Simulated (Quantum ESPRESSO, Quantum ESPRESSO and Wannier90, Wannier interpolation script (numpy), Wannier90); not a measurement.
**W: Hall response along the path from bcc to fcc**

Aim: follow the Hall response of W as the cell is stretched from bcc to fcc at fixed volume.

Main program and level: Quantum ESPRESSO and Wannier90; PBE, plane waves, spinors with spin–orbit coupling; Wannier interpolation.

## 1. The starting structure

Symmetry: Im-3m, No. 229, cubic system. The conventional cell has a = 3.165 Å, b = 3.165 Å, c = 3.165 Å, α = 90.00°, β = 90.00°, γ = 90.00°. W has 8 W at 2.74 Å nearest. body-centred tetragonal cell at the summed volumes of the elements.

Body-centred tetragonal cell at the summed volumes of the elements.

 

## 2. SCF on spinors, Quantum ESPRESSO

A spin Hall current needs spin–orbit coupling here, so the states are spinors from the start. The run fixes the density and the energy scale for the windows of the Wannier step.

The input, scf.in:

```
&control
  calculation = 'scf', prefix = 'w', outdir = './tmp', pseudo_dir = './pseudo'
/
&system
  ibrav = 0, nat = 1, ntyp = 1
  ecutwfc = 63
  occupations = 'smearing', smearing = 'fd', degauss = 0.003675
  nbnd = 29
  noncolin = .true., lspinorb = .true.
/
&electrons
  conv_thr = 1e-09, mixing_beta = 0.4, mixing_mode = 'plain', electron_maxstep = 100
/
CELL_PARAMETERS angstrom
 -1.58242484 1.58242484 1.58242484
 1.58242484 -1.58242484 1.58242484
 1.58242484 1.58242484 -1.58242484
ATOMIC_SPECIES
 W 1.0 W.upf
ATOMIC_POSITIONS crystal
 W 0.00000000 0.00000000 0.00000000
K_POINTS automatic
 9 9 9 0 0 0
```

Run with:

```console
$ OMP_NUM_THREADS=1 mpirun -n 8 pw.x -nk 8 -in scf.in > scf.out
```

Log:

```text
[excerpt: banner, timings and solver notes left out]
Program PWSCF v.7.5 starts
     bravais-lattice index     =            0
     lattice parameter (alat)  =       5.1794  a.u.
     unit-cell volume          =     106.9611 (a.u.)^3
     number of atoms/cell      =            1
     number of atomic types    =            1
     number of electrons       =        14.00
     number of Kohn-Sham states=           29
[...]
Called by electrons:
     Called by c_bands:
     Called by *egterg:
     Called by h_psi:
                                        0.00s GPU  (     209 calls)
     General routines
     Parallel routines
=------------------------------------------------------------------------------=
   JOB DONE.
=------------------------------------------------------------------------------=
=------------------------------------------------------------------------------=
   JOB DONE.
=------------------------------------------------------------------------------=
[key lines of the parts left out:]
!    total energy              =    -152.00260712 Ry
the Fermi energy is    22.6590 ev
convergence has been achieved in   9 iterations
```

It took 6.4 s on 8 MPI ranks of Arm Neoverse V1, shared host; 51 s of CPU time.

Read from the output:

| Quantity | Value |
| --- | --- |
| Fermi energy | 22.66 eV |

The run, held to time reversal, converged; its Fermi energy lies at 22.66 eV on this program's zero.

## 3. States on the Wannier mesh

This interface needs every point of a uniform mesh, without symmetry, and many empty states for the outer window.

The input, nscf.in:

```
&control
  calculation = 'nscf', prefix = 'w', outdir = './tmp', pseudo_dir = './pseudo', verbosity = 'low'
/
&system
  ibrav = 0, nat = 1, ntyp = 1
  ecutwfc = 63
  occupations = 'smearing', smearing = 'fd', degauss = 0.003675
  nbnd = 46
  noncolin = .true., lspinorb = .true.
  nosym = .true., noinv = .true.
/
&electrons
  conv_thr = 1e-09, mixing_beta = 0.4, mixing_mode = 'plain', electron_maxstep = 100, diago_full_acc = .true.
/
CELL_PARAMETERS angstrom
 -1.58242484 1.58242484 1.58242484
 1.58242484 -1.58242484 1.58242484
 1.58242484 1.58242484 -1.58242484
ATOMIC_SPECIES
 W 1.0 W.upf
ATOMIC_POSITIONS crystal
 W 0.00000000 0.00000000 0.00000000
K_POINTS crystal
216
 0.0000000000 0.0000000000 0.0000000000 0.00462963
 0.0000000000 0.0000000000 0.1666666667 0.00462963
 0.0000000000 0.0000000000 0.3333333333 0.00462963
 ... (the rest of the uniform mesh)
```

Run with:

```console
$ OMP_NUM_THREADS=1 mpirun -n 8 pw.x -nk 8 -in nscf.in > nscf.out
```

Log:

```text
[excerpt: banner, timings and solver notes left out]
[banner, memory and clock lines left out]
     bravais-lattice index     =            0
     lattice parameter (alat)  =       5.1794  a.u.
     unit-cell volume          =     106.9611 (a.u.)^3
     number of atoms/cell      =            1
     number of atomic types    =            1
     number of electrons       =        14.00
     number of Kohn-Sham states=           46
     kinetic-energy cutoff     =      63.0000  Ry
     charge density cutoff     =     252.0000  Ry
[...]
Dense  grid:     7155 G-vectors     FFT dimensions: (  27,  27,  27)
     The potential is recalculated from file :
     ./tmp/w.save/charge-density
     Starting wfcs are   20 randomized atomic wfcs +   26 random wfcs
     Band Structure Calculation
     End of band structure calculation
     Number of k-points >= 100: set verbosity='high' to print the bands.
     the Fermi energy is    22.7804 ev
     (compare with:    22.6590 eV, computed in scf)
     XML data file, pseudopotentials, collected wavefunctions
                                        0.00s GPU  (    1389 calls)
                                        0.00s GPU  (    1389 calls)
```

The job ended after 49 s (8 MPI ranks).

## 4. The interface to Wannier90

Overlaps between neighbouring points give spreads and the position operator; the spin matrices serve the spin current.

The input, pw2wan.in:

```
&inputpp
  outdir = './tmp', prefix = 'w', seedname = 'w'
  write_mmn = .true., write_amn = .true., write_spn = .true., spn_formatted = .true.
/
```

Run with:

```console
$ OMP_NUM_THREADS=1 mpirun -n 8 pw2wannier90.x -in pw2wan.in > pw2wannier90.out
```

Log:

```text
[excerpt: banner, timings and solver notes left out]
[banner, memory and clock lines left out]
     Reading nscf_save data
     ./tmp/w.save/
     IMPORTANT: XC functional enforced from input :
     Exchange-correlation= PBE
                           (   1   4   3   4   0   0   0)
     Any further DFT definition will be discarded
     Please, verify this is what you really want
     Reading collected, re-writing distributed wavefunctions
      Spin CASE ( non-collinear )
  Wannier mode is: standalone
  -----------------
  *** Reading nnkp
  -----------------
[...]
0.000000    0.000000    0.000000  1  1  1    1.000000
[... cut ...]
  *** Compute  A projections
  Number of local k points =      216
  AMN calculated
  ---------------
  *** Compute  M
  ---------------
  Number of local k points =      216
  MMN calculated
  ------------------
  *** Compute  Spin
  ------------------
  Number of local k points =      216
  SPIN calculated
  *** Orbital terms are not computed
  *** SHC terms are not computed
  ----------------
  *** Write bands
  ----------------
  *** Plot info is not printed
  *** Parity info is not printed
  ------------
  *** Stop pp
  ------------
     Internal routines:
     Internal routines:
```

Wall time 16 s (8 MPI ranks).

## 5. Wannier90

The subspace is chosen for smoothness across the zone with the frozen states kept; with no localisation steps the functions are the projections of the trial orbitals on that subspace.

The input, w.win:

```
num_wann = 18
num_bands = 38
exclude_bands = 1-8
dis_win_max = 64.79
dis_froz_max = 25.66
dis_num_iter = 100
dis_conv_tol = 1e-7
dis_mix_ratio = 0.8
num_iter = 0
conv_tol = 1e-6
conv_window = 4
num_print_cycles = 50
guiding_centres = true
spinors = true
spn_formatted = true
write_u_matrices = true
begin projections
f=0.000000,0.000000,0.000000:s;p;d
end projections
begin unit_cell_cart
ang
 -1.58242484 1.58242484 1.58242484
 1.58242484 -1.58242484 1.58242484
 1.58242484 1.58242484 -1.58242484
end unit_cell_cart
begin atoms_frac
W 0.00000000 0.00000000 0.00000000
end atoms_frac
mp_grid = 6 6 6
begin kpoints
 0.0000000000 0.0000000000 0.0000000000
 0.0000000000 0.0000000000 0.1666666667
 0.0000000000 0.0000000000 0.3333333333
 ... (the rest of the uniform mesh)
end kpoints
```

Run with:

```console
$ OMP_NUM_THREADS=1 mpirun -n 8 wannier90.x w > wannier90.out
```

Log:

```text
[excerpt: banners, tables of k-points and intermediate centres left out]
                                    SYSTEM
                                    ------
                              Lattice Vectors (Ang)
                    a_1    -1.582425   1.582425   1.582425
                    a_2     1.582425  -1.582425   1.582425
                    a_3     1.582425   1.582425  -1.582425
                   Unit Cell Volume:      15.85000  (Ang^3)
                        Reciprocal-Space Vectors (Ang^-1)
                    b_1     0.000000   1.985303   1.985303
[...]
 All done: wannier90 exiting
```

Read from the output:

- gauge-invariant spread: 16.70 Å²
- diagonal spread: 0.003060 Å²
- off-diagonal spread: 11.84 Å²
- total spread: 28.53 Å²

Interpolated by postw90 (geninterp) along a path through the zone, the model misses the run's bands near the Fermi energy by 16 meV r.m.s. (61 meV at most).

## 6. Interpolation on dense meshes

The spin Berry curvature peaks sharply where spin–orbit coupling splits states near the Fermi energy, so the sum is repeated on finer meshes, and a temperature smooths the occupation step.

A script takes Wannier90's subspace and gauge as they are, with no iterations of its own, and reads the exact spin matrices. Pairs of states closer than 0.02 eV are damped in the spin and orbital sums (the key broadening serves the optics alone). Meshes are rounded to multiples of the Wannier mesh, and the results are averaged over the point group, which imposes its zeros and equalities. The key l_leaves_out drops the listed p shells from the orbital operator. 

The input, berry.in:

```
seed = w
model = wannier90
reduce_mesh = true
fermi_energy = 22.65896
temperature = 300
threads = 8
electrons = 6
meshes = 42 42 42  96 96 96  138 138 138
outer_window = 12.73 64.79
frozen_window = 12.73 25.66
l_leaves_out = 2  # p shells of the metals
broadening = 0.1
```

Run with:

```console
$ python berry.py berry.in
```

Log:

```text
Wannier interpolation of Berry-phase quantities

 bands 38, functions 18, k-points 216 (6 6 6), neighbours 12
 states in the outer window: 30 to 36; frozen: 4 to 12
 subspace: Omega_I = 16.6952 A^2 [...]; least singular value of the projections 4.18e-02; [...]; share on the trial orbitals 0.9707
 total spread 28.5343 A^2
   n      centre (A)                     spread (A^2)
   1    0.0000    0.0000    0.0000     2.1011
   2    0.0000    0.0000    0.0000     2.1011
   3    0.0000    0.0000    0.0000     2.2658
   4    0.0000    0.0000    0.0000     2.2658
   5    0.0000    0.0000    0.0000     2.2659
   6    0.0000    0.0000    0.0000     2.2659
[...]
sums are averaged over 96 operations of the point group (48 with time reversal)
 Fermi level of the model for 6 electrons at 300 K: 22.5836 eV (-75 meV from the typed one)
 model ready after 3 s

 anomalous Hall conductivity at the Fermi level (S/cm)
   mesh            T = 0: yz          zx          xy    |  T: yz          zx          xy       seconds   points summed
   42   42   42          0.0         0.0         0.0  |         0.0         0.0         0.0       5.6     74088
   96   96   96          0.0         0.0         0.0  |         0.0         0.0         0.0       2.6     31320
  138  138  138          0.0         0.0         0.0  |         0.0         0.0         0.0       6.0     78624
 mesh 42 42 42: spin Hall z:xy x:yz y:zx    -809.9    -809.9    -809.9; orbital    4564.9    4564.9    4564.9; Nernst   0.000   0.000   0.000
 mesh 96 96 96: spin Hall z:xy x:yz y:zx    -811.3    -811.3    -811.3; orbital    4563.5    4563.5    4563.5; Nernst   0.000   0.000   0.000
 mesh 138 138 138: spin Hall z:xy x:yz y:zx    -810.8    -810.8    -810.8; orbital    4563.9    4563.9    4563.9; Nernst   0.000   0.000   0.000
 largest part removed by the averaging on the shifted mesh 42 42 42 (noise of model and mesh): ahc 0, shc 2, ohc 18

 at the Fermi level, T = 300 K: states below 6.000, density of states 0.374 /eV a cell
[...]
plasma energies xx yy zz (eV):    6.873    6.873    6.873
[...]
spin Hall conductivity ((hbar/e) S/cm); rows current, columns field
   x         0.0        0.0        0.0
             0.0        0.0     -810.8
             0.0      810.8        0.0
   y         0.0        0.0      810.8
             0.0        0.0        0.0
          -810.8        0.0        0.0
   z         0.0     -810.8        0.0
           810.8        0.0        0.0
             0.0        0.0        0.0
 orbital (atom-centred) Hall conductivity ((hbar/e) S/cm); rows current, columns field
   x         0.0        0.0        0.0
             0.0        0.0     4563.9
             0.0    -4563.9        0.0
   y         0.0        0.0    -4563.9
             0.0        0.0        0.0
          4563.9        0.0        0.0
   z         0.0     4563.9        0.0
         -4563.9        0.0        0.0
             0.0        0.0        0.0
[...]
done after 18 s
```

Run time: 18 s. Hardware: 8 threads; peak memory 0.33 GiB.

Counting electrons on the dense mesh moves the Fermi energy by -75 meV from the typed one; the mesh and smearing of the self-consistent run and the miss of the model all enter. All sums of the script use the moved value.

The model follows the run's bands within 1.5 eV of the Fermi energy to 16 meV r.m.s. and 61 meV at worst, inside the 50 and 400 meV that were set as limits.

On the meshes from coarse to fine the spin Hall component z:xy at 300 K reads -810, -811 and -811 (hbar/e) S/cm. The last step changes it by under 1 %, so at the Fermi energy the sum has settled for this model.

T = 300 K, mesh [138, 138, 138]. The spin Hall conductivity, z:xy = x:yz = y:zx by shift of the Fermi energy, zero at the neutral filling:

shift of the Fermi energy (eV), spin Hall conductivity, z:xy = x:yz = y:zx ((hbar/e) S/cm) and a bar from the least value:
```
    -1.50       -568 ####################
    -1.35       -776 ############
    -1.20       -909 #######
    -1.05      -1010 ###
    -0.95      -1067 #
    -0.80      -1098 
    -0.65      -1052 ##
    -0.50       -999 ####
    -0.35       -944 ######
    -0.20       -887 ########
    -0.05       -830 ##########
     0.00       -811 ###########
     0.05       -793 ###########
     0.20       -736 ##############
     0.35       -650 #################
     0.50       -566 ####################
     0.65       -498 ######################
     0.80       -444 ########################
     0.95       -402 ##########################
     1.05       -379 ###########################
     1.20       -350 ############################
     1.35       -325 #############################
     1.50       -296 ##############################
```

## 7. SCF on spinors, Quantum ESPRESSO

The next member (c/a = 1.059) is run with the same steps, on meshes that follow the cell.

The cell differs from the one that the last finished run ended in (α 109.5 → 111.1°, β 109.5 → 111.1°, γ 109.5 → 106.3°; other edges change by under 0.2 %).

Edit scf.in of step 2 so:

```diff
@@ -14,5 +14,5 @@
 CELL_PARAMETERS angstrom
- -1.58242484 1.58242484 1.58242484
- 1.58242484 -1.58242484 1.58242484
- 1.58242484 1.58242484 -1.58242484
+ -1.55238966 1.55238966 1.64424978
+ 1.55238966 -1.55238966 1.64424978
+ 1.55238966 1.55238966 -1.64424978
 ATOMIC_SPECIES
```

Run with:

```console
$ OMP_NUM_THREADS=1 mpirun -n 8 pw.x -nk 8 -in scf.in > scf.out
```

Log:

```text
[excerpt: banner, timings and solver notes left out]
[banner, memory and clock lines left out]
     bravais-lattice index     =            0
     lattice parameter (alat)  =       5.1833  a.u.
     unit-cell volume          =     106.9611 (a.u.)^3
     number of atoms/cell      =            1
     number of atomic types    =            1
     number of electrons       =        14.00
     number of Kohn-Sham states=           29
[...]
The total energy is F=E-TS. E is the sum of the following terms:
     one-electron contribution =     -15.54847363 Ry
     hartree contribution      =      16.07294533 Ry
     xc contribution           =     -33.26429063 Ry
     ewald contribution        =    -119.26012373 Ry
     convergence has been achieved in   8 iterations
     XML data file, charge density, pseudopotentials, collected wavefunctions
                                        0.00s GPU  (     394 calls)
                                        0.00s GPU  (     394 calls)
[key lines of the parts left out:]
!    total energy              =    -152.00035197 Ry
the Fermi energy is    22.5981 ev
```

The job ended after 11 s (8 MPI ranks; 85 s of CPU time).

Numbers from this step:

- Fermi energy: 22.60 eV

The run, held to time reversal, converged; its Fermi energy lies at 22.60 eV on this program's zero.

## 8. Wannier90

Wannier90 is run for this member, with no localisation steps.

Edit w.win of step 5 so:

```diff
@@ -3,4 +3,4 @@
 exclude_bands = 1-8
-dis_win_max = 64.79
-dis_froz_max = 25.66
+dis_win_max = 64.46
+dis_froz_max = 25.6
 dis_num_iter = 100
@@ -21,5 +21,5 @@
 ang
- -1.58242484 1.58242484 1.58242484
- 1.58242484 -1.58242484 1.58242484
- 1.58242484 1.58242484 -1.58242484
+ -1.55238966 1.55238966 1.64424978
+ 1.55238966 -1.55238966 1.64424978
+ 1.55238966 1.55238966 -1.64424978
 end unit_cell_cart
```

Run with:

```console
$ OMP_NUM_THREADS=1 mpirun -n 8 wannier90.x w > wannier90.out
```

Log:

```text
[excerpt: banners, tables of k-points and intermediate centres left out]
                                    SYSTEM
                                    ------
                              Lattice Vectors (Ang)
                    a_1    -1.552390   1.552390   1.644250
                    a_2     1.552390  -1.552390   1.644250
                    a_3     1.552390   1.552390  -1.644250
                   Unit Cell Volume:      15.85000  (Ang^3)
                        Reciprocal-Space Vectors (Ang^-1)
                    b_1    -0.000000   2.023714   1.910654
[...]
 All done: wannier90 exiting
```

Wannier90's subspace iteration was stopped at its cap, which is common practice; the check of the interpolation is the first test of the model.

Numbers from this step:

| Quantity | Value |
| --- | --- |
| gauge-invariant spread | 16.72 Å² |
| diagonal spread | 0.002536 Å² |
| off-diagonal spread | 11.80 Å² |
| total spread | 28.52 Å² |

Interpolated by postw90 (geninterp) along a path through the zone, the model misses the run's bands near the Fermi energy by 16 meV r.m.s. (55 meV at most).

(Part 1 of 2 ends here.)

[Logs and program files are shortened in this print: banners, set-up blocks, solver, clock and traceback lines can be left out without a mark of their own.]

[Logs are printed without paths, hosts, clocks, repeated set-up lines and the standing remarks that a program may print on its own settings, such as how far it seeks lower states.]

[Hosts, paths, dates, database ids (printed as entryN), source tags and the programs' standing remarks are cut or masked in the printed files.]

[Where a cell is said to come from a database of computed structures, the database is the Materials Project.]

[Lattice constants of own cells that a recipe calls measured were typed without a cited source.]
